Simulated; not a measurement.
# Vibrations at Be_K in KBr (Fm-3m)

Aim: the vibrational modes that Be_K brings to KBr (Fm-3m) at charge +1. Model: a cell of 64 host atoms with 1 K taken out and 1 Be put in, relaxed beforehand.

Main program and level: unnamed code; plane-wave PAW DFT, PBE; finite-displacement force constants among the atoms nearest to a defect, the others at rest; PAW set soft_1.

### 1. The structure

The cell holds 64 atoms: 31 K, 32 Br and 1 Be. Cell: a = 13.402 Å, b = 13.402 Å, c = 13.402 Å, α = 90.0°, β = 90.0°, γ = 90.0°. It derives from KBr (space group Fm-3m). Nearest the centre at fractional (0.500, 0.500, 0.500): Be57 at 1.07 Å, Br46 at 1.96 Å, Br62 at 1.96 Å, Br61 at 2.99 Å, Br31 at 2.99 Å, Br63 at 3.65 Å, Br53 at 3.66 Å, K59 at 4.64 Å. The cell carries charge +1.

The cell's shortest repeat is 13.4 Å.

### 2. Vibrational modes, charge +1

Forces under small displacements give the force constants. A mode that lives on the defect needs only the atoms around it, at up to six displacements each.

The 5 atoms nearest to the defect's light atom are displaced in turn, the others stay at rest.

phon.qp1/input.yaml

```yaml
crystal:
  lattice:
    - [13.40170262, 0.0, 0.0]
    - [0.0, 13.40170262, 0.0]
    - [0.0, 0.0, 13.40170262]
  atoms:
    - { symbol: K, position: [-0.0004486576, 1.850974e-05, 0.000303741] }
    - { symbol: K, position: [0.0016030744, 0.25077411556, 0.24967897179] }
    - { symbol: K, position: [0.25083074422, 1.912045e-05, 0.24928682363] }
    - { symbol: K, position: [0.24873982899, 0.24938530781, 0.002565272] }
    - { symbol: Br, position: [0.00215149433, 1.663422e-05, 0.25121118903] }
    - { symbol: Br, position: [-0.00021557561, 0.24999115836, 7.182989e-05] }
    - { symbol: Br, position: [0.25138730152, 2.053211e-05, 0.00077432095] }
    - { symbol: Br, position: [0.25476430144, 0.25011142105, 0.25582196401] }
    - { symbol: K, position: [0.00174508543, 2.374207e-05, 0.49944618621] }
    - { symbol: K, position: [-0.00270906721, 0.24938957287, 0.75111542754] }
    - { symbol: K, position: [0.24722380212, 2.889957e-05, 0.75262831219] }
    - { symbol: K, position: [0.25155595931, 0.24891279827, 0.50233693586] }
    - { symbol: Br, position: [-0.00092058119, 2.277719e-05, 0.74846728866] }
    - { symbol: Br, position: [0.00752579731, 0.24990716132, 0.50080580195] }
    - { symbol: Br, position: [0.26234825805, 1.656718e-05, 0.50110867561] }
    - { symbol: Br, position: [0.25022458569, 0.25016667995, 0.74963164518] }
    - { symbol: K, position: [-0.00331607394, 0.5000172943, 0.00317221578] }
    - { symbol: K, position: [0.00159852673, 0.74925863527, 0.24967516184] }
    - { symbol: K, position: [0.25974444179, 0.50001934696, 0.25016491291] }
    - { symbol: K, position: [0.24873341338, 0.75065593805, 0.00256684514] }
    - { symbol: Br, position: [0.00822872541, 0.50001840264, 0.25276248682] }
    - { symbol: Br, position: [-0.00021805667, 0.75004273554, 7.294801e-05] }
    - { symbol: Br, position: [0.24934596734, 0.50002034188, 0.00403683875] }
    - { symbol: Br, position: [0.25475430567, 0.7499289327, 0.25582017287] }
    - { symbol: K, position: [0.00766497063, 0.50000963547, 0.50073615504] }
    - { symbol: K, position: [-0.00271153406, 0.75065534461, 0.75112163872] }
    - { symbol: K, position: [0.23414929113, 0.50002440143, 0.76571023428] }
    - { symbol: K, position: [0.25151862516, 0.75112458774, 0.50234702223] }
    - { symbol: Br, position: [-0.00417846258, 0.50002090251, 0.7505118059] }
    - { symbol: Br, position: [0.00751417582, 0.75012946871, 0.50080579056] }
    - { symbol: Br, position: [0.27778523728, 0.50003506472, 0.5230820798] }
    - { symbol: Br, position: [0.25020553731, 0.74989333811, 0.74965083888] }
    - { symbol: K, position: [0.50040633371, 2.145619e-05, -0.00189585213] }
    - { symbol: K, position: [0.50209715408, 0.25946951489, 0.2404322542] }
    - { symbol: K, position: [0.75261975436, 1.352793e-05, 0.24723566999] }
    - { symbol: K, position: [0.75017783572, 0.25077384138, -0.00174697227] }
    - { symbol: Br, position: [0.5013283966, 8.27777e-06, 0.25463919011] }
    - { symbol: Br, position: [0.49904876532, 0.24990693392, -0.0076741696] }
    - { symbol: Br, position: [0.74864126124, 1.81373e-05, -0.00229719232] }
    - { symbol: Br, position: [0.74903909339, 0.24879263982, 0.25081329014] }
    - { symbol: K, position: [0.50462231439, -0.00020698081, 0.49522916342] }
    - { symbol: K, position: [0.49751769744, 0.24891290871, 0.74829659646] }
    - { symbol: K, position: [0.75056532565, 2.316156e-05, 0.74902477793] }
    - { symbol: K, position: [0.75941490732, 0.25947422954, 0.49775429366] }
    - { symbol: Br, position: [0.49874587067, 1.616112e-05, 0.73750666747] }
    - { symbol: Br, position: [0.49758635229, 0.35368489238, 0.50226036728] }
    - { symbol: Br, position: [0.745209724, 9.70089e-06, 0.49852718023] }
    - { symbol: Br, position: [0.74403389258, 0.2501137406, 0.74509164287] }
    - { symbol: K, position: [0.49912308263, 0.50000921532, -0.00780416182] }
    - { symbol: K, position: [0.50209654189, 0.74055350465, 0.24040839795] }
    - { symbol: K, position: [0.74771505757, 0.50001733577, 0.25214136699] }
    - { symbol: K, position: [0.75018144188, 0.74925939354, -0.00174286292] }
    - { symbol: Br, position: [0.50224316838, 0.50001475403, 0.22719341553] }
    - { symbol: Br, position: [0.49904847616, 0.75012582025, -0.00766086967] }
    - { symbol: Br, position: [0.74709761536, 0.50001918869, -0.00836826034] }
    - { symbol: Br, position: [0.74904352346, 0.75123671921, 0.25081028391] }
    - { symbol: Be, position: [0.44326144786, 0.50005618219, 0.55659071016] }
    - { symbol: K, position: [0.49751013898, 0.75112309795, 0.74833513368] }
    - { symbol: K, position: [0.74969000571, 0.50002155419, 0.74010990906] }
    - { symbol: K, position: [0.75944410468, 0.74055594282, 0.49775664655] }
    - { symbol: Br, position: [0.47677972355, 0.50003471951, 0.72207310163] }
    - { symbol: Br, position: [0.49756255126, 0.6464631529, 0.50228333056] }
    - { symbol: Br, position: [0.77266433209, 0.50001845947, 0.49761372146] }
    - { symbol: Br, position: [0.74403792498, 0.7499309809, 0.74510273312] }
  host:
    repeats: [2, 2, 2]
    atoms:
      - { symbol: K, position: [0.0, 0.0, 0.0] }
      - { symbol: K, position: [0.0, 0.5, 0.5] }
      # ... 6 more atoms of the perfect host
total_charge: 1
basis:
  ecutwfc: 420
  xc_grid: 2
hamiltonian:
  xc: pbe
  pseudopotentials: { kind: paw, paw: { folder: soft_1 } }
kpoints:
  mp_grid: { grid: [1, 1, 1] }
scf:
  occupations: { method: fermi_dirac, width: 0.01 }
  max_iter: 60
output: {}
checkpoint:
  read: "../qp1.relax_smeared.run"
  write: "../phon.qp1.run"
  compress: false
  write_wavefunctions: false
  write_every: 100000
phonons:
  supercell: [1, 1, 1]
  displaced_sites: [30, 45, 56, 60, 61]
```

Launch:

```
> dft run input.yaml --threads 4 --pin off --max-ram 7536MiB --backend cpu --events-out ev --progress --plain --runs-dir out
```

Numbers of over 12 decimals in the logs are rounded to 6 here.

The program printed:

```text
[... repeated set-up lines and file paths are left out, and long positions are rounded to six places ...]
Warning: the atoms were moved onto the symmetric positions of the space group found under crystal.symmetry.tolerance 1.0e-5 (fractional; [...]
Warning: checkpoint.read: the run can stay near the saved state's solution: 47 site(s) moved relative to the saved geometry (max |Δs| = 4.483e-6 fractional); [...]
Engine: dft, aarch64-unknown-linux-gnu
Pseudopotentials: kind: paw
Pseudopotential: K, paw, valence charge 9, recommended cutoff 420 eV (normal), soft_1/K.paw
Pseudopotential: Br, paw, valence charge 7, recommended cutoff 420 eV (normal), soft_1/Br.paw
Pseudopotential: Be, paw, valence charge 2, recommended cutoff 420 eV (normal), soft_1/Be.paw
Functional definition: PBE
  parameter kappa = 0.804
  parameter beta = 0.066725
  exchange = pbe_x(kappa = kappa, mu = beta*pi^2/3)
  correlation = pbe_c(beta = beta)
Crystal: 64 atoms, lattice volume = 2407.021 Å³
Basis set: ecut = 420 eV, 47089 PW (Γ), exchange–correlation on 180×180×180 points (8 copies of the dense FFT grid, shifted against one another)
Bands: 316, of which v1, the nominal top of the filled ones, is band 252 counted from 1 (251 counted from 0)
Symmetry: 2 space group operations
k-points: 1
Non-local potential: K, projectors of the file, l = 0: 3, l = 1: 2, l = 2: 2
Non-local potential: Br, projectors of the file, l = 0: 2, l = 1: 2, l = 2: 2
Non-local potential: Be, projectors of the file, l = 0: 2, l = 1: 2, l = 2: 1
PAW form: soft (Blöchl's): semilocal exchange-correlation on the pseudo side does not see the compensation charge
PAW one-centre angular grid: K, 110 points (default); XC on 64 Gauss nodes
PAW one-centre angular grid: Br, 110 points (default); XC on 64 Gauss nodes
PAW one-centre angular grid: Be, 110 points (default); XC on 64 Gauss nodes
Initial density: read from a saved state, or passed on in memory by an earlier SCF of this step, an earlier step, the calling program or the single point that the run made first, carried with its atoms to this geometry
Initial wavefunctions: pseudopotential atomic-orbital guess
Functional: x = pbe(κ = 0.804, μ = 0.219515), c = pbe(β = 0.066725)
iter 1 solved again at ethr=1.53e-8 eV; its pass at ethr=3.10e-3 eV (dr2=7.72e-5 eV) is discarded
SCF iter   1: F=—  HF=-136939.559475 eV  |F-HF|=—  |Δ(HF+E_count)|=         —  Δρ=5.76e-6  dr2=4.26e-7  ethr=1.53e-8  ⟨swp⟩=15.0  Hψ=3438  notcnv=0  defer=2
preconditioner: auto → Resta (q_TF=auto, 2.102 Å⁻¹)  ε∞=2.4  [insulator: Δε(μ)=3.941 eV  Ē_g=13.583 eV  σ=0.010 eV  W_gap=1.00  n_scr=388 (ndim 8)  ℏωp=15.9 eV  f_vac=0.093  D(μ)=0.00/eV (n_scr^D=0)  ε∞_Penn≈2.4]
SCF iter   2: F=—  HF=-136939.559647 eV  |F-HF|=—  |Δ(HF+E_count)|=   1.72e-4  Δρ=2.43e-6  dr2=1.12e-7  ethr=8.45e-11  ⟨swp⟩=4.0  Hψ=889  notcnv=0  defer=1
SCF iter   3: F=—  HF=-136939.559647 eV  |F-HF|=—  |Δ(HF+E_count)|=   1.35e-7  Δρ=1.60e-6  dr2=4.36e-8  ethr=2.22e-11  ⟨swp⟩=2.0  Hψ=584  notcnv=0  defer=2
SCF iter   4: F=—  HF=-136939.559647 eV  |F-HF|=—  |Δ(HF+E_count)|=   8.68e-8  Δρ=8.92e-7  dr2=1.26e-8  ethr=8.65e-12  ⟨swp⟩=2.0  Hψ=345  notcnv=0  defer=2
SCF iter   5: F=—  HF=-136939.559647 eV  |F-HF|=—  |Δ(HF+E_count)|=   4.20e-8  Δρ=1.96e-7  dr2=6.38e-10  ethr=2.51e-12  ⟨swp⟩=2.0  Hψ=476  notcnv=0  defer=2
SCF iter   6: F=-136939.559647 eV  HF=-136939.559647 eV  |F-HF|=1.16e-10  |Δ(HF+E_count)|=   1.92e-9  Δρ=4.58e-8  dr2=3.75e-11  ethr=1.00e-12  ⟨swp⟩=24.0  Hψ=1748  notcnv=0
SCF 1 converged in 6 iterations: F = -136939.559647 eV  dr2 = 3.75e-11
[...]
Symmetry: 1 space group operations
[...]
SCF 2 converged in 8 iterations: F = -136939.559635 eV  dr2 = 7.20e-13
[...]
SCF 3 converged in 10 iterations: F = -136939.559627 eV  dr2 = 2.67e-12
[...]
SCF 4 converged in 8 iterations: F = -136939.559624 eV  dr2 = 7.94e-13
[...]
SCF 5 converged in 10 iterations: F = -136939.559626 eV  dr2 = 1.54e-12
[...]
SCF 6 converged in 7 iterations: F = -136939.559635 eV  dr2 = 2.11e-12
[...]
SCF 7 converged in 10 iterations: F = -136939.559646 eV  dr2 = 3.09e-12
[...]
SCF 8 converged in 7 iterations: F = -136939.559636 eV  dr2 = 4.41e-12
[...]
SCF 9 converged in 10 iterations: F = -136939.559632 eV  dr2 = 1.59e-12
[...]
SCF 10 converged in 7 iterations: F = -136939.559635 eV  dr2 = 2.11e-12
[...]
SCF 11 converged in 10 iterations: F = -136939.559646 eV  dr2 = 2.96e-12
[...]
SCF 12 converged in 7 iterations: F = -136939.559632 eV  dr2 = 4.08e-12
[...]
SCF 13 converged in 10 iterations: F = -136939.559636 eV  dr2 = 1.40e-12
[...]
SCF 14 converged in 7 iterations: F = -136939.559632 eV  dr2 = 4.19e-12
[...]
SCF 15 converged in 10 iterations: F = -136939.559632 eV  dr2 = 3.31e-12
[...]
SCF 16 converged in 7 iterations: F = -136939.559640 eV  dr2 = 1.68e-12
[...]
SCF 17 converged in 10 iterations: F = -136939.559640 eV  dr2 = 2.95e-12
[...]
SCF 18 converged in 7 iterations: F = -136939.559640 eV  dr2 = 1.78e-12
[...]
SCF 19 converged in 10 iterations: F = -136939.559643 eV  dr2 = 5.08e-12
SCF converged after 6 iterations
Free energy (F): -136939.559647 eV
Harris-Foulkes:  -136939.559647 eV  (|F-HF|=1.16e-10)
Internal energy: -136939.559647 eV  (E = F + TS)
E sigma→0 (E₀):  -136939.559647 eV
Fermi energy:    2.930384 eV
--- Per-component energies (eV) ---
  E_band       = -4360.989099
  E_kinetic    = 12138.518304
  E_local      = -26574.215047  (includes V_loc(G=0)·N_el)
  E_nonlocal   = 2036.124022
  E_hartree    = 8879.850438
  E_xc         = -10534.968940
  E_vxc        = -8649.644793  (∫ρ·V_xc dr)
  E_paw        = -98336.193704  (= ΣΔE_a)
  E_vpaw       = -1071.472283  (= ΣTr[D̂ρ^β])
  E_aug_tail   = -0.000185  (compensation charges beyond the density's cutoff)
  E_ewald      = -24548.674535
  E_smearing   = -0.000000  (= −TS)
  E_closure    = 0.000000  (closes the sum)
  E_deformation_potential = 8.861540  (in the stress; not in F)
  Σ components = -136939.559647   (vs F -136939.559647, Δ=0.00e0)
--- Forces (eV/Å), atoms counted from 1 ---
  atom   1  K     -0.00025909    -0.00000515     0.00025909
  atom   2  K      0.00030071    -0.00052573    -0.00008451
  [... 16 atoms left out ...]
  atom  19  K      0.00072793     0.00000350     0.00068839
  [... 11 atoms left out ...]
  atom  31  Br     0.00003390     0.00017896    -0.00061759
  [... 14 atoms left out ...]
  atom  46  Br    -0.00226047    -0.00091067     0.00226047
  [... 4 atoms left out ...]
  atom  51  K      0.00030663    -0.00006442    -0.00030663
  [... 1 atom left out ...]
  atom  53  Br     0.00059603     0.00003864    -0.00051360
  [... 3 atoms left out ...]
  atom  57  Be     0.00160860    -0.00030666    -0.00160860
  [... 1 atom left out ...]
  atom  59  K     -0.00068839     0.00000350    -0.00072793
  [... 1 atom left out ...]
  atom  61  Br     0.00061759     0.00017896    -0.00003390
  atom  62  Br    -0.00228586     0.00070516     0.00228586
  atom  63  Br     0.00051360     0.00003864    -0.00059603
  [... 1 atom left out ...]
  max |Σ_I F_I| component: 2.33e-5 eV/Å
--- Band table (eV) ---
  k-point 0: bands = ["-27.7504", "-27.3364", "-27.3364", "-27.3356", [... 308 left out ...] "8.3074", "8.4630", "8.4856", "8.5592"]
--- Phonons: 18 displaced members + reference (amplitude 0.0025 Å, Σ member SCF iterations 155) ---
  symmetry images taken by strict's conditions (phonons.symmetry_images: auto; settled by no image being taken that strict refuses)
  force constants formed among 5 of 64 sites (Br 30, Br 45, Be 56, Br 60, Br 61); the other 59 at rest. The modes move the named sites alone.
  the frequencies, the zero-point energy and the sums are of the block with the acoustic sum rule laid on its rows. Row sums over every site: 5.0e-4 eV/Å² at the most
  transpose residual: 3.7e-5 eV/Å²
  largest component of a force at the reference: 2.3e-3 eV/Å on a named site, 1.3e-3 eV/Å on a site at rest
  frequencies among the named sites at Γ of the cell (cm⁻¹): 37.61 43.04 44.07 53.06 53.68 56.78 74.97 97.41 102.43 117.13 121.42 164.74 399.94 401.45 471.15
  unstable modes among the named sites: 0
  frequencies as built, with no sum rule (cm⁻¹): 37.62 43.03 44.07 53.06 53.68 56.77 74.97 97.41 102.43 117.13 121.42 164.74 399.93 401.44 471.15
  zero-point energy: 0.138792 eV/cell   skipped modes (ω ≤ 0): 0
  not written: the harmonic force-constant file, the file of eigenvectors (these modes' are written with the force constants), the density of states and the dispersion, which are of every site
```

The job ended after 4.8 min (4 threads of Arm Neoverse V2, shared host; peak memory 2.5 GiB).

Frequencies (cm⁻¹): 38, 43, 44, 53, 54, 57, 75, 97, 102, 117, 121, 165, 400, 401, 471.

The highest modes, neighbours within 0.3 cm⁻¹ together, with the atoms that hold the largest share of the mass-weighted motion:

```csv
mode (cm⁻¹),modes,mostly on,share
471,1,Be57,0.96
401,1,Be57,0.96
400,1,Be57,0.96
165,1,4 Br atoms,1.00
121,1,4 Br atoms,0.99
117,1,4 Br atoms,0.99
102,1,4 Br atoms,0.99
97,1,4 Br atoms,1.00
75,1,4 Br atoms,1.00
57,1,2 Br atoms,0.96
54,1,4 Br atoms,0.99
53,1,4 Br atoms,1.00
```

Displacements in the mode at 471 cm⁻¹, the longest set to 1:

```csv
atom,x,y,z
Be57,0.00,-1.00,0.00
Br46,-0.01,0.04,0.01
Br62,0.01,0.04,-0.01
```

### 3. Results

- atoms displaced: 5
- highest modes: 471, 401, 400, 165 cm⁻¹
- highest mode lies on: Be57, share 0.96

**Reading.** The highest mode among the displaced atoms lies at 471 cm⁻¹, with a share of 0.96 on Be57. More than 3 % above the host's highest zone-centre mode (152 cm⁻¹, from a linear-response run of the host's unit cell, which may be at another functional or a lower cutoff, so it is good to some per cent) lie 471 cm⁻¹ (Be57), 401 cm⁻¹ (Be57), 400 cm⁻¹ (Be57), 165 cm⁻¹ (4 Br atoms). A mode above the host's spectrum can't spread into the crystal, and holding atoms can only lower the highest mode, so that one is local unless the host has higher modes off the zone centre. In the relaxed cell the nearest neighbours of Be57 are Br46 at 2.22 Å, Br62 at 2.22 Å and Br31 at 2.26 Å. Limits: harmonic modes at zero temperature, the far atoms held, one cell of 64 atoms sampled at the zone centre, and PBE's own bond lengths, which move frequencies by a few per cent.

[Logs are printed without paths, hosts, clocks, repeated set-up lines and the standing remarks that a program may print on its own settings, such as how far it seeks lower states.]

[Hosts, paths, dates, database ids (printed as entryN), source tags and the programs' standing remarks are cut or masked in the printed files.]

[For some hosts the program warned that the k-mesh of the response run may be too coarse for force constants and the static dielectric constant; such warnings are not shown here.]
